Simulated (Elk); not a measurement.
## CmBi: a list in the functional

Aim: see how far moments and order energies of CmBi move with the functional, and what each set costs.

Calculated with Elk 11.2.3 (patched build); several functionals; all-electron APW+lo, Dirac cores, scalar-relativistic bands.

### 1. The starting structure

Symmetry: Fm-3m, No. 225, cubic system. The conventional cell has a = 6.328 Å, b = 6.328 Å, c = 6.328 Å, α = 90.00°, β = 90.00°, γ = 90.00°. Cm has 6 Bi at 3.16 Å nearest. Bi has 6 Cm at 3.16 Å nearest. Farther neighbours are not listed.

Coordinates:

```cif
data_structure
_symmetry_space_group_name_H-M 'P 1'
_symmetry_Int_Tables_number 1
_cell_length_a 4.4746
_cell_length_b 4.4746
_cell_length_c 4.4746
_cell_angle_alpha 60.000
_cell_angle_beta 60.000
_cell_angle_gamma 60.000
_cell_volume 63.35
loop_
_atom_site_label
_atom_site_type_symbol
_atom_site_fract_x
_atom_site_fract_y
_atom_site_fract_z
_atom_site_occupancy
Cm1 Cm 0.50000 0.50000 0.50000 1
Bi2 Bi 0.00000 0.00000 0.00000 1
```

### 2. Set 1 (LDA (Perdew-Wang)), start ferro +

Each set takes another functional on the same cell and mesh.

Moments are seeded by fields in the spheres (the last three columns under atoms), set against the wanted direction and reduced each loop.

File elk.in:

```
tasks
  0

xctype
  3

rgkmax
  7.0

nempty
  12

swidth
  0.001

reducebf
  0.7

epsengy
  1e-05

maxscl
  150

lmaxi
  3

spinpol
  .true.

sppath
  './'

avec
  0.00000000000 5.97909345832 5.97909345832
  5.97909345832 0.00000000000 5.97909345832
  5.97909345832 5.97909345832 0.00000000000

atoms
  2
  'Cm.in'
  1
  0.5000000000 0.5000000000 0.5000000000   0.000000 0.000000 -0.750000
  'Bi.in'
  1
  0.0000000000 0.0000000000 0.0000000000   0.000000 0.000000 0.000000

ngridk
  6 6 6

dft+u
  1 1
  1 3 0.202121 0.018375
```

Command:

```
$ OMP_NUM_THREADS=4 elk
```

Numbers of over 12 decimals in the logs are rounded to 6 here.

Log:

```text
Warning(gndstate): core states of species 2 leak from the muffin-tin :   0.6983089075E-03
Warning(gndstate): forces or DFT+U at lmaxo under 8 : 6
  [figures from our tests cut]: type lmaxo 8 and lmaxapw 10

--- INFO.OUT ---
┌─────────────────────────┐
│ Elk code version 11.2.3 │
└─────────────────────────┘

All units are atomic (Hartree, Bohr, etc.)

┌─────────────────────────────────────────────────┐
│ Ground-state run starting from atomic densities │
└─────────────────────────────────────────────────┘

Lattice vectors :
   0.000000000       5.979093458       5.979093458
   5.979093458       0.000000000       5.979093458
   5.979093458       5.979093458       0.000000000

Species : 1 (Cm)
 parameters loaded from : Cm.in
 name : curium
 nuclear charge    :   -96.00000000
 electronic charge :    96.00000000
 atomic mass :    450253.4561
 muffin-tin radius :    3.000000000
 number of radial points in muffin-tin :    797
 inner part over the whole radius :   0.9819647586E-02
 number on inner part of muffin-tin    :    574
 approximate nuclear radius :   0.1109296213E-03
 number of mesh points to nuclear radius :    305
 atomic positions (lattice), magnetic fields (Cartesian) :
  1 :   0.00000000  0.00000000  0.00000000    0.00000000  0.00000000 -0.75000000

Species : 2 (Bi)
 parameters loaded from : Bi.in
 name : bismuth
 nuclear charge    :   -83.00000000
 electronic charge :    83.00000000
 atomic mass :    380947.9285
 muffin-tin radius :    2.800000000
 number of radial points in muffin-tin :    697
 inner part over the whole radius :   0.9976520004E-02
 number on inner part of muffin-tin    :    501
 approximate nuclear radius :   0.1052171418E-03
 number of mesh points to nuclear radius :    264
 atomic positions (lattice), magnetic fields (Cartesian) :
  1 :   0.50000000  0.50000000  0.50000000    0.00000000  0.00000000  0.00000000

Total number of atoms per unit cell :    2
Total muffin-tin volume :    205.0496581
 ratio of muffin-tin to unit cell volume :   0.4796484311

Spin treatment :
 spin-polarised
 global magnetic field (Cartesian) :    0.000000000       0.000000000       0.000000000
 collinear magnetisation in z-direction

Number of Bravais lattice symmetries :   48
Number of crystal symmetries         :   48
Crystal has inversion symmetry
Real symmetric eigensolver will be used

k-point grid :      6     6     6
k-point offset :    0.000000000       0.000000000       0.000000000
k-point set is reduced with full crystal symmetry group
Total number of k-points :       16

Muffin-tin radius times maximum |G+k| :    7.000000000
 using average radius
Maximum |G+k| for APW functions       :    2.413793103
Maximum (1/2)|G+k|²                   :    2.913198573
Maximum |G| for potential and density :    12.00000000
Constant for pseudocharge density :    9
 order of it for each species :   16  16
 order of it for pair densities of each species (exact exchange by exxq0 0: 16) :   10   9
Radial integration step length :    1

G-vector grid sizes :     35    35    35
Number of G-vectors :    12387

Maximum angular momentum used for
 APW functions            :    8
 outer part of muffin-tin :    6
 inner part of muffin-tin :    3

Number of empty states         :     24
Total number of valence states :     82
Total number of core states    :    146

Third-order local-orbitals added for an l without core states : T
Total number of local-orbitals :     42

Exchange-correlation functional :      3     0     0
 Perdew-Wang/Ceperley-Alder, Phys. Rev. B 45, 13244 (1992)
 gradient requirement :    0
 local density approximation (LDA)

DFT+U calculation
 fully localised limit (FLL)
 see Phys. Rev. B 52, R5467 (1995)
 species : 1 (Cm), l = 3, U =   0.20212100, J =   0.01837500

Smearing type :    3
 Fermi-Dirac
Smearing width :   0.1000000000E-02
Effective electronic temperature (K) :    315.7750248

Mixing type :    3
 Broyden mixing, J. Phys. A: Math. Gen. 17, L317 (1984)

Kohn-Sham potential initialised from atomic data

┌──────────────────────────────┐
│ Self-consistent loop started │
└──────────────────────────────┘

┌─────────────────┐
│ Loop number : 1 │
└─────────────────┘

Energies :
 Fermi                       :     0.116813
 sum of occupied eigenvalues :     -33247.459880796
 electron kinetic            :      64681.869162691
 core electron kinetic       :      64338.824717509
 Coulomb                     :     -116713.04851560
 Coulomb potential           :     -96738.044396680
 nuclear-nuclear             :     -3813.5039865435
 electron-nuclear            :     -129128.98056515
 Hartree                     :      16229.436036088
 Madelung                    :     -68344.026317261
 xc potential                :     -1190.8666898254
 xc effective B-field        :    -0.447904
 external B-field            :      0.000000
 exchange                    :     -871.37821606032
 correlation                 :     -19.009987977662
 DFT+U                       :     0.614380
 electron entropic           :    -0.35271286148582E-04
 total energy                :     -52920.953212393
 (external B-field energy excluded from total)

Density of states at Fermi energy :    11.11154103
 (states/Hartree/unit cell)

Estimated indirect band gap :   0.5179557782E-02
 from k-point 13 to k-point 5
Estimated direct band gap   :   0.1266291059E-01
 at k-point 10

Charges :
 core                        :    146.0000000
 valence                     :    33.00000000
 interstitial                :    3.251491981
 muffin-tins (core leakage)
  species : 1 (Cm)
   atom 1                    :    94.06042805     (  0.3253554222E-04)
  species : 2 (Bi)
   atom 1                    :    81.68807997     (  0.7225608445E-03)
 total in muffin-tins        :    175.7485080
 total calculated charge     :    178.9989877
 total charge                :    179.0000000
 error                       :   0.1012287680E-02

Moments :
 interstitial                :   0.1817301640
 muffin-tins
  species : 1 (Cm)
   atom 1                    :    6.818427125
  species : 2 (Bi)
   atom 1                    :  -0.2844621426E-01
 total in muffin-tins        :    6.789980911
 total moment                :    6.971711075

[... earlier loops left out ...]

┌──────────────────┐
│ Loop number : 23 │
└──────────────────┘

Energies :
 Fermi                       :     0.237257
 sum of occupied eigenvalues :     -33231.498031078
 electron kinetic            :      64688.461936202
 core electron kinetic       :      64343.393665328
 Coulomb                     :     -116719.59595378
 Coulomb potential           :     -96737.218553484
 nuclear-nuclear             :     -3813.5039865435
 electron-nuclear            :     -129142.87084001
 Hartree                     :      16236.778872773
 Madelung                    :     -68350.986677034
 xc potential                :     -1182.2656525430
 xc effective B-field        :    -0.475759
 external B-field            :      0.000000
 exchange                    :     -871.56981659285
 correlation                 :     -19.010989768957
 DFT+U                       :     0.625036
 electron entropic           :    -0.52167492802416E-04
 total energy                :     -52921.089839604
 (external B-field energy excluded from total)

Density of states at Fermi energy :    17.03316303
 (states/Hartree/unit cell)

Estimated indirect band gap :   0.8976935457E-02
 from k-point 5 to k-point 10
Estimated direct band gap   :   0.1534971260E-01
 at k-point 5

Charges :
 core                        :    146.0000000
 valence                     :    33.00000000
 interstitial                :    3.277571451
 muffin-tins (core leakage)
  species : 1 (Cm)
   atom 1                    :    94.12485824     (  0.3071029715E-04)
  species : 2 (Bi)
   atom 1                    :    81.59757031     (  0.6983089075E-03)
 total in muffin-tins        :    175.7224285
 total calculated charge     :    178.9990263
 total charge                :    179.0000000
 error                       :   0.9737164829E-03

Moments :
 interstitial                :   0.1087602181
 muffin-tins
  species : 1 (Cm)
   atom 1                    :    6.986705810
  species : 2 (Bi)
   atom 1                    :  -0.8848637719E-01
 total in muffin-tins        :    6.898219432
 total moment                :    7.006979651

┌──────────────────────────────┐
│ Self-consistent loop stopped │
└──────────────────────────────┘

Warning : core states of species 2 leak from the muffin-tin :   0.6983089075E-03

Warning : forces or DFT+U at lmaxo under 8 : 6

Wrote STATE.OUT
```

It took 23 s on 4 threads of Arm Neoverse V1, shared host; peak memory 0.22 GiB.

This step gave:

| Quantity | Value |
| --- | --- |
| magnetization | 7.007 μB |
| final state | ferromagnetic |
| largest moment | 6.987 μB |

After 23 cycles the largest moment stands at 6.99 μB.

### 3. Set 1 (LDA (Perdew-Wang)), start antiferro q=(0,1/2,1/2) +-

The second start gives the energy difference between the two end states, the quantity that is followed from set to set. Its q is in fractions of the reciprocal vectors of the first run's cell.

File elk.in:

```
tasks
  0

xctype
  3

rgkmax
  7.0

nempty
  12

swidth
  0.001

reducebf
  0.7

epsengy
  1e-05

maxscl
  150

lmaxi
  3

spinpol
  .true.

sppath
  './'

avec
  0.00000000000 5.97909345832 5.97909345832
  11.95818691663 0.00000000000 11.95818691663
  11.95818691663 5.97909345832 5.97909345832

atoms
  2
  'Cm.in'
  2
  0.5000000000 0.0000000000 0.5000000000   0.000000 0.000000 -0.750000
  0.5000000000 0.5000000000 0.5000000000   0.000000 0.000000 0.750000
  'Bi.in'
  2
  0.0000000000 0.0000000000 0.0000000000   0.000000 0.000000 0.000000
  0.0000000000 0.5000000000 0.0000000000   0.000000 0.000000 0.000000

ngridk
  6 3 6

dft+u
  1 1
  1 3 0.202121 0.018375
```

Command:

```
$ OMP_NUM_THREADS=4 elk
```

Log:

```text
Warning(gndstate): core states of species 2 leak from the muffin-tin :   0.6979103062E-03
Warning(gndstate): forces or DFT+U at lmaxo under 8 : 6
  [figures from our tests cut]: type lmaxo 8 and lmaxapw 10

--- INFO.OUT ---
┌─────────────────────────┐
│ Elk code version 11.2.3 │
└─────────────────────────┘

All units are atomic (Hartree, Bohr, etc.)

┌─────────────────────────────────────────────────┐
│ Ground-state run starting from atomic densities │
└─────────────────────────────────────────────────┘

Lattice vectors :
   0.000000000       5.979093458       5.979093458
   11.95818692       0.000000000       11.95818692
   11.95818692       5.979093458       5.979093458

Species : 1 (Cm)
 muffin-tin radius :    3.000000000
 atomic positions (lattice), magnetic fields (Cartesian) :
  1 :   0.00000000  0.00000000  0.00000000    0.00000000  0.00000000 -0.75000000
  2 :   0.00000000  0.50000000  0.00000000    0.00000000  0.00000000  0.75000000

Species : 2 (Bi)
 muffin-tin radius :    2.800000000
 atomic positions (lattice), magnetic fields (Cartesian) :
  1 :   0.50000000  0.00000000  0.50000000    0.00000000  0.00000000  0.00000000
  2 :   0.50000000  0.50000000  0.50000000    0.00000000  0.00000000  0.00000000

Total number of atoms per unit cell :    4
Total muffin-tin volume :    410.0993162
 ratio of muffin-tin to unit cell volume :   0.4796484311

Spin treatment :
 spin-polarised
 global magnetic field (Cartesian) :    0.000000000       0.000000000       0.000000000
 collinear magnetisation in z-direction

Number of Bravais lattice symmetries :   16
Number of crystal symmetries         :   32
Crystal has inversion symmetry
Real symmetric eigensolver will be used

k-point grid :      6     3     6
[...]
Hartree                     :      32473.359545900
 Madelung                    :     -136701.86627194
 xc potential                :     -2364.5241451998
 xc effective B-field        :    -0.956905
 external B-field            :      0.000000
 exchange                    :     -1743.1391311753
 correlation                 :     -38.020999392468
 DFT+U                       :      1.250320
 electron entropic           :    -0.12423404698821E-03
 total energy                :     -105842.18005868
 (external B-field energy excluded from total)

Density of states at Fermi energy :    38.19255756
 (states/Hartree/unit cell)

Estimated indirect band gap :   0.3627227240E-02
 from k-point 9 to k-point 18
Estimated direct band gap   :   0.8526655713E-02
 at k-point 18

Charges :
 core                        :    292.0000000
 valence                     :    66.00000000
 interstitial                :    6.562910108
 muffin-tins (core leakage)
  species : 1 (Cm)
   atom 1                    :    94.12828203     (  0.3068959762E-04)
   atom 2                    :    94.12828203     (  0.3068959762E-04)
  species : 2 (Bi)
   atom 1                    :    81.59026291     (  0.6979103062E-03)
   atom 2                    :    81.59026291     (  0.6979103062E-03)
 total in muffin-tins        :    351.4370899
 total calculated charge     :    357.9977824
 total charge                :    358.0000000
 error                       :   0.2217572069E-02

Moments :
 interstitial                :  -0.1291103165E-16
 muffin-tins
  species : 1 (Cm)
   atom 1                    :    7.027819412
   atom 2                    :   -7.027819412
  species : 2 (Bi)
   atom 1                    :   0.4341683472E-01
   atom 2                    :  -0.4341683472E-01
 total in muffin-tins        :   0.1783295733E-14
 total moment                :   0.1770384702E-14

┌──────────────────────────────┐
│ Self-consistent loop stopped │
└──────────────────────────────┘

Warning : core states of species 2 leak from the muffin-tin :   0.6979103062E-03

Warning : forces or DFT+U at lmaxo under 8 : 6

Wrote STATE.OUT
```

It took 2.2 min on 4 threads; peak memory 0.47 GiB; 8.2 min of CPU time.

Spin moment in the muffin-tin sphere by atom:

```
atom  spin moment in the muffin-tin sphere (μB)
 Cm1                                       7.03
 Cm2                                      -7.03
 Bi3                                       0.04
 Bi4                                      -0.04
```

Read from the output:

- magnetization: 0 μB
- final state: antiferromagnetic

This start lies -5.2 meV a seeded atom from the first; its largest moment is 7.03 μB.

### 4. Set 2 (PBE), start ferro +

File elk.in:

```
tasks
  0

xctype
  20

rgkmax
  7.0

nempty
  12

swidth
  0.001

reducebf
  0.7

epsengy
  1e-05

maxscl
  150

lmaxi
  3

spinpol
  .true.

sppath
  './'

avec
  0.00000000000 5.97909345832 5.97909345832
  5.97909345832 0.00000000000 5.97909345832
  5.97909345832 5.97909345832 0.00000000000

atoms
  2
  'Cm.in'
  1
  0.5000000000 0.5000000000 0.5000000000   0.000000 0.000000 -0.750000
  'Bi.in'
  1
  0.0000000000 0.0000000000 0.0000000000   0.000000 0.000000 0.000000

ngridk
  6 6 6

dft+u
  1 1
  1 3 0.202121 0.018375
```

Command:

```
$ OMP_NUM_THREADS=4 elk
```

Log:

```text
Warning(gndstate): core states of species 2 leak from the muffin-tin :   0.6996152875E-03
Warning(gndstate): forces or DFT+U at lmaxo under 8 : 6
  [figures from our tests cut]: type lmaxo 8 and lmaxapw 10

--- INFO.OUT ---
┌─────────────────────────┐
│ Elk code version 11.2.3 │
└─────────────────────────┘

All units are atomic (Hartree, Bohr, etc.)

┌─────────────────────────────────────────────────┐
│ Ground-state run starting from atomic densities │
└─────────────────────────────────────────────────┘

Lattice vectors :
[...]
total charge                :    179.0000000
 error                       :   0.9694656764E-03

Moments :
 interstitial                :   0.1149105524
 muffin-tins
  species : 1 (Cm)
   atom 1                    :    7.015017751
  species : 2 (Bi)
   atom 1                    :  -0.1109003092
 total in muffin-tins        :    6.904117442
 total moment                :    7.019027995

┌──────────────────────────────┐
│ Self-consistent loop stopped │
└──────────────────────────────┘

Warning : core states of species 2 leak from the muffin-tin :   0.6996152875E-03

Warning : forces or DFT+U at lmaxo under 8 : 6

Wrote STATE.OUT

[key lines of the parts left out:]
total energy                :     -52948.066789661
```

The job ended after 49 s (4 threads; peak memory 0.42 GiB).

Read from the output:

```yaml
magnetization: 7.019 μB
final_state: ferromagnetic
largest_moment: 7.015 μB
```

The largest moment moves by +0.03 μB from set 1, at 2.1 times its CPU time.

### 5. Set 2 (PBE), start antiferro q=(0,1/2,1/2) +-

File elk.in:

```
tasks
  0

xctype
  20

rgkmax
  7.0

nempty
  12

swidth
  0.001

reducebf
  0.7

epsengy
  1e-05

maxscl
  150

lmaxi
  3

spinpol
  .true.

sppath
  './'

avec
  0.00000000000 5.97909345832 5.97909345832
  11.95818691663 0.00000000000 11.95818691663
  11.95818691663 5.97909345832 5.97909345832

atoms
  2
  'Cm.in'
  2
  0.5000000000 0.0000000000 0.5000000000   0.000000 0.000000 -0.750000
  0.5000000000 0.5000000000 0.5000000000   0.000000 0.000000 0.750000
  'Bi.in'
  2
  0.0000000000 0.0000000000 0.0000000000   0.000000 0.000000 0.000000
  0.0000000000 0.5000000000 0.0000000000   0.000000 0.000000 0.000000

ngridk
  6 3 6

dft+u
  1 1
  1 3 0.202121 0.018375
```

Command:

```
$ OMP_NUM_THREADS=4 elk
```

Log:

```text
Warning(gndstate): core states of species 2 leak from the muffin-tin :   0.6990511070E-03
Warning(gndstate): forces or DFT+U at lmaxo under 8 : 6
  [figures from our tests cut]: type lmaxo 8 and lmaxapw 10

--- INFO.OUT ---
┌─────────────────────────┐
│ Elk code version 11.2.3 │
└─────────────────────────┘

All units are atomic (Hartree, Bohr, etc.)

┌─────────────────────────────────────────────────┐
│ Ground-state run starting from atomic densities │
└─────────────────────────────────────────────────┘

Lattice vectors :
[...]
Moments :
 interstitial                :  -0.1140698585E-16
 muffin-tins
  species : 1 (Cm)
   atom 1                    :    7.063970208
   atom 2                    :   -7.063970208
  species : 2 (Bi)
   atom 1                    :   0.5405312238E-01
   atom 2                    :  -0.5405312238E-01
 total in muffin-tins        :   0.6938893904E-17
 total moment                :  -0.4468091949E-17

┌──────────────────────────────┐
│ Self-consistent loop stopped │
└──────────────────────────────┘

Warning : core states of species 2 leak from the muffin-tin :   0.6990511070E-03

Warning : forces or DFT+U at lmaxo under 8 : 6

Wrote STATE.OUT

[key lines of the parts left out:]
total energy                :     -105896.13404584
```

The job ended after 5.7 min (4 threads; peak memory 0.63 GiB).

This step gave:

| Property | Result |
| --- | --- |
| magnetization | 0 μB |
| final state | antiferromagnetic |
| largest moment | 7.064 μB |

This start lies -6.3 meV a seeded atom from the first, a change of -1.2 meV since set 1; its largest moment is 7.06 μB.

(Continued in part 2 of 2.)

[Logs and program files are shortened in this print: banners, set-up blocks, solver, clock and traceback lines can be left out without a mark of their own.]

[Logs are printed without paths, hosts, clocks, repeated set-up lines and the standing remarks that a program may print on its own settings, such as how far it seeks lower states.]

[Hosts, paths, dates, database ids (printed as entryN), source tags and the programs' standing remarks are cut or masked in the printed files.]

[Where a cell is said to come from a database of computed structures, the database is the Materials Project.]
